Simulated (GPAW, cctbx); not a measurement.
# Bonding in Mg6BRh as X-rays see it

Question: by how much does bonding change the X-ray structure factors of Mg6BRh, how firmly does DFT give the change, and what does a routine refinement make of it?

The cell comes from substitution in a known structure type and wasn't matched to any measured phase. All numbers below are calculated.

**1. Find the equilibrium geometry**

The density hangs on the geometry, so cell and atoms are relaxed first, with the symmetry held. The cutoff is set higher than for the density because stress converges slowly with plane waves.

Settings: GPAW 26.7.0, PBE, 670 eV, 5×5×2 k-points (along the axes of the calculation cell), Fermi–Dirac width 0.1 eV, BFGS to 0.03 eV/Å.

```text
cell
1.0
     4.310000000    0.000000000    0.000000000
     0.000000000    4.310000000    0.000000000
     0.000000000    0.000000000    9.109000000
Rh Mg B
1 6 1
Direct
0.000000000 0.000000000 0.500000000
0.000000000 0.500000000 0.741900000
0.000000000 0.500000000 0.258100000
0.500000000 0.000000000 0.741900000
0.500000000 0.000000000 0.258100000
0.500000000 0.500000000 0.500000000
0.500000000 0.500000000 0.000000000
0.000000000 0.000000000 0.000000000
```

```console
$ OMP_NUM_THREADS=1 mpirun -n 4 gpaw python run.py > gpaw.log
```

```text
BFGS:    0      -21.687870        1.059907
BFGS:    1      -21.732663        1.035133
BFGS:    2      -22.113888        0.770624
BFGS:    3      -22.370635        0.470598
...
BFGS:   13      -22.586088        0.071395
BFGS:   14      -22.587520        0.052851
BFGS:   15      -22.588367        0.021509
cell  4.0604 4.0604 8.3926  90.00 90.00 90.00
volume 138.367 A^3, largest force 0.000 eV/A, largest stress 0.20 GPa
```

The cell moved far, while the k-mesh and basis were chosen for the start, so the final shape may be somewhat biased.

After 15 steps the volume has changed by -18.2 % and the energy by -0.900 eV; the largest stress left is 0.20 GPa. It took 4.4 min on 4 cores of AMD EPYC 7B13 (Zen 3) (shared host), peak memory 1.4 GiB.

Relaxed structure: P4/mmm (no. 123), a = 4.0604 Å, b = 4.0604 Å, c = 8.3926 Å, α = 90.00°, β = 90.00°, γ = 90.00°.

| atom | mult. | x | y | z |
| --- | --- | --- | --- | --- |
| Rh1 | 1 | 0 | 0 | 1/2 |
| Mg1 | 4 | 0 | 1/2 | 0.7535 |
| Mg2 | 1 | 1/2 | 1/2 | 1/2 |
| Mg3 | 1 | 1/2 | 1/2 | 0 |
| B1 | 1 | 0 | 0 | 0 |

**2. Density and charge transfer**

X-rays see the whole electron density, so the PAW density is rebuilt with its core regions. Subtracting spherical free atoms from the same code cancels the cores and leaves the deformation density Δρ, the part due to bonding.

Settings: PBE, 550 eV, 6×6×3 k-points (along the axes of the calculation cell), Fermi–Dirac width 0.1 eV; primitive cell of 8 atoms.

```console
$ OMP_NUM_THREADS=1 mpirun -n 4 gpaw python run.py > gpaw.log
```

```text
|iter:   1|       0s |  -23.175853 | +0.58 |       |
|iter:   2|       2s |  -23.024534 | -1.18 | -1.35 |
|iter:   3|       3s |  -22.745731 | -1.52 | -1.43 |
...
|iter:  13|      18s |  -22.571360c| -6.79 | -5.93c|
|iter:  14|      19s |  -22.571360c| -7.22 | -6.19c|
|iter:  15|      20s |  -22.571360c| -7.65c| -6.86c|
```

```text
grid (48, 48, 96)  electrons 122.000  moved by bonding 1.166 e
deformation density beyond 0.5 A of the nuclei: max 0.036, min -0.152 e/A^3
atom        x       y       z   Voronoi charge  moment
Rh1    0.0000  0.0000  0.5000     -0.241       0.00
Mg2    0.0000  0.5000  0.7535      0.095       0.00
Mg3    0.0000  0.5000  0.2465      0.095       0.00
Mg4    0.5000  0.0000  0.7535      0.095       0.00
Mg5    0.5000  0.0000  0.2465      0.095       0.00
Mg6    0.5000  0.5000  0.5000      0.087       0.00
Mg7    0.5000  0.5000  0.0000      0.105       0.00
B 8    0.0000  0.0000  0.0000     -0.330       0.00
mean inner potential of superposed free atoms 14.472 V
total magnetic moment 0.000 muB
```

Deformation density in a plane through the shortest contact of the Rh atom at the origin, in 0.01 e/Å³ (clipped at ±99); x from -1.6 to 4.5 Å, y from 2.4 down to -2.4 Å:

```text
  3   1  -3  -2   0  -2  -3   1   3   0   2  -9   2   1   3   1
  2   1  -1  -2  -3  -2  -1   1   2   2   1   0   0   2   2   1
  2   2   1   1   1   1   1   2   2   2   3   3   3   2   2   2
  2   2   2   3   3   3   2   2   1   1   1   1   1   1   1   2
  1   2   1   0  -1   1   2   2   1  -1  -3  -3  -3  -1   1   2
  1   3   1   2   .   2   0   3   1  -3  -1   .  -1  -3   1   3
  1   3  -1   .   .   .  -1   3   1  -3   .   .   .  -3   1   3
  1   3   1   2   .   2   0   3   1  -3  -1   .  -1  -3   1   3
  1   2   1   0  -1   1   2   2   1  -1  -3  -3  -3  -1   1   2
  2   2   2   3   3   3   2   2   1   1   1   1   1   1   1   2
  2   2   1   1   1   1   1   2   2   2   3   3   3   2   2   2
  2   1  -1  -2  -3  -2  -1   1   2   2   1   0   0   2   2   1
  3   1  -3  -2   0  -2  -3   1   3   0   2  -9   2   1   3   1
```

Atoms in or within 0.15 Å of the plane: Rh (0.0, 0.0), Mg (2.9, 0.0) Å. Dots mark points within about 0.45 Å of a nucleus; large values next to them are atomic features.

B gains most (-0.33 e) and Mg loses most (+0.10 e), in averages over each element's sites, which isn't the order of electronegativity: valence and coordination count too, and Voronoi cells cut space at the midplane whatever the atoms' sizes. Such charges fall far short of formal ones, since overlapping free atoms already put density on their neighbours. Along the shortest contact from the Rh atom at the map's origin, Rh–Mg at 2.87 Å, Δρ is +0.02 e/Å³ at the midpoint and highest, +0.03, 1.28 Å from Rh (points within 0.5 Å of a nucleus left out): little piles up between the atoms. At the midpoints of other shortest contacts it is -0.01 (Mg–Mg, 2.87 Å) and +0.02 (Mg–B, 2.87 Å) e/Å³. Point values carry grid noise of about 0.01 e/Å³. The run needed 15 iterations, 34 s.

**3. From the density to structure factors**

The Fourier components of Δρ, added to those of the free atoms, give the static X-ray structure factors; the Mott–Bethe relation turns them into the Fourier components V of the potential that fast electrons feel.

```text
static structure factors of the conventional cell: F in electrons, V (Mott-Bethe) in volts
   h  k  l      d  |F| table  |F| free   |F| DFT   change   |V| free  |V| DFT  change %
   0  0  1  8.3926    38.130    38.146    38.203    0.057     1.890    1.758     -7.0
   0  0  2  4.1963    24.447    24.352    24.722    0.371     0.988    0.772    -21.9
   1  0  0  4.0604    24.282    24.187    24.542    0.355     0.990    0.796    -19.6
   1  0  1  3.6551    36.279    36.246    36.183   -0.063     1.661    1.689      1.7
   1  0  2  2.9180    22.483    22.420    22.652    0.232     1.010    0.944     -6.5
   1  1  0  2.8711    22.369    22.310    22.531    0.222     1.008    0.947     -6.0
   0  0  3  2.7975    36.747    36.684    36.484   -0.200     1.671    1.723      3.1
   1  1  1  2.7166    34.920    34.855    34.641   -0.213     1.513    1.565      3.4
   1  1  2  2.3696    89.521    89.390    88.866   -0.524     6.057    6.154      1.6
   1  0  3  2.3037    32.572    32.511    32.287   -0.224     1.317    1.356      3.0
   0  0  4  2.0981    85.492    85.329    84.951   -0.379     5.321    5.376      1.0
   2  0  0  2.0302    84.502    84.335    83.972   -0.363     5.143    5.192      1.0
   1  1  3  2.0037    28.915    28.876    28.829   -0.047     1.063    1.070      0.6
   2  0  1  1.9733    30.142    30.102    30.052   -0.050     1.142    1.149      0.6
```

The largest X-ray change is -0.52 e on 112, 0.6 % of |F|. For electrons V goes as (Z − F)/g², so a change of F counts against Z − F, which is small at low angle and wherever the atoms' terms cancel: |V| of 002 moves by -21.9 % (0.99 to 0.77 V) against +1.5 % in |F|. The last three rows still change by up to 0.36 e; the table stops while the angles are still low. The tabulated Hartree–Fock atoms differ from the free DFT atoms by up to 0.17 e, so the choice of reference atom matters too.

**4. How cheap can the run be?**

Cutoff and k-mesh: one is changed at a time, to find what the result needs.

```
         run  ΔF 112 (e)  ΔF 004 (e)  ΔF 002 (e)  q(B) (e)  moved (e)  time
550 eV 6×6×3      -0.524      -0.379      +0.371    -0.330      1.166  34 s
250 eV 6×6×3      -0.539      -0.390      +0.349    -0.326      1.259  12 s
350 eV 6×6×3      -0.527      -0.382      +0.367    -0.327      1.179  19 s
750 eV 6×6×3      -0.524      -0.379      +0.371    -0.331      1.164  47 s
550 eV 2×2×1      -0.490      -0.342      +0.399    -0.314      1.241  16 s
550 eV 3×3×2      -0.523      -0.377      +0.275    -0.313      1.159  20 s
```

Within 0.01 e of the base on all three: 350 eV 6×6×3 and 750 eV 6×6×3. The largest error, 0.096 e, comes with 550 eV 3×3×2. Times are from shared hosts.

**5. Refining ordinary atoms against data with bonding**

Routine crystallography fits spherical atoms. To see the bias, intensities are simulated from tabulated atoms plus the DFT change ΔF, so that bonding alone can misfit (9036 reflections of the full sphere, merged to the counts below, to 0.4 Å, 1.5 % proportional noise plus counting noise, assumed isotropic U as listed, Δρ smeared by the mean U) and refined with cctbx over different ranges.

```
                    range  data      R1  GooF  U Rh1 (true 0.0084)  U Mg1 (true 0.013)  U Mg2 (true 0.013)  U Mg3 (true 0.013)  largest shift (Å)  Δρ max, min (e/Å³)
                 all data   740  0.0046  0.92               0.0084              0.0130              0.0130              0.0130             0.0002         0.26, -0.24
 low resolution, d > 0.84   101  0.0034  1.02               0.0083              0.0128              0.0130              0.0129             0.0001         0.11, -0.10
     high order, d < 0.75   600  0.0054  0.90               0.0084              0.0130              0.0130              0.0130             0.0002         0.20, -0.14
occupancies free, d > 0.7   165  0.0035  0.98               0.0084              0.0129              0.0129              0.0127             0.0001         0.16, -0.09
```

With all data GooF is 0.92, so at this noise the bonding hardly shows; the top residual peak lies 1.89 Å from Rh and 2.04 Å from Mg. No U is off by more than 3 s.u. at low resolution. With Rh1 held at 1 and the scale free, the other occupancies refine to Mg1 1.000(0.002), Mg2 0.998(0.003), Mg3 0.995(0.003) and B1 0.982(0.011), within three s.u. of full.

**6. Answer**

Bonding moves 1.17 e in the primitive cell of Mg6BRh and changes the structure factors of the conventional cell in the table above by at most 0.52 e (112, 0.6 %), and among reflections above 2 % of the strongest by up to 1.5 % (002). The shortest bond, Rh–Mg, has Δρ = +0.02 e/Å³ at its midpoint. Within 0.01 e of the base on all three: 350 eV 6×6×3 and 750 eV 6×6×3. The largest error, 0.096 e, comes with 550 eV 3×3×2. With all data GooF is 0.92, so at this noise the bonding hardly shows. Limits: static density, frozen cores, no spin–orbit coupling.

[Outputs are excerpts: Python notices, other lines and further rows are left out; steps that failed or that the build refused (PBEsol, TPSS) are not shown.]

[Logs are printed without paths, hosts, clocks, repeated set-up lines and the standing remarks that a program may print on its own settings, such as how far it seeks lower states.]
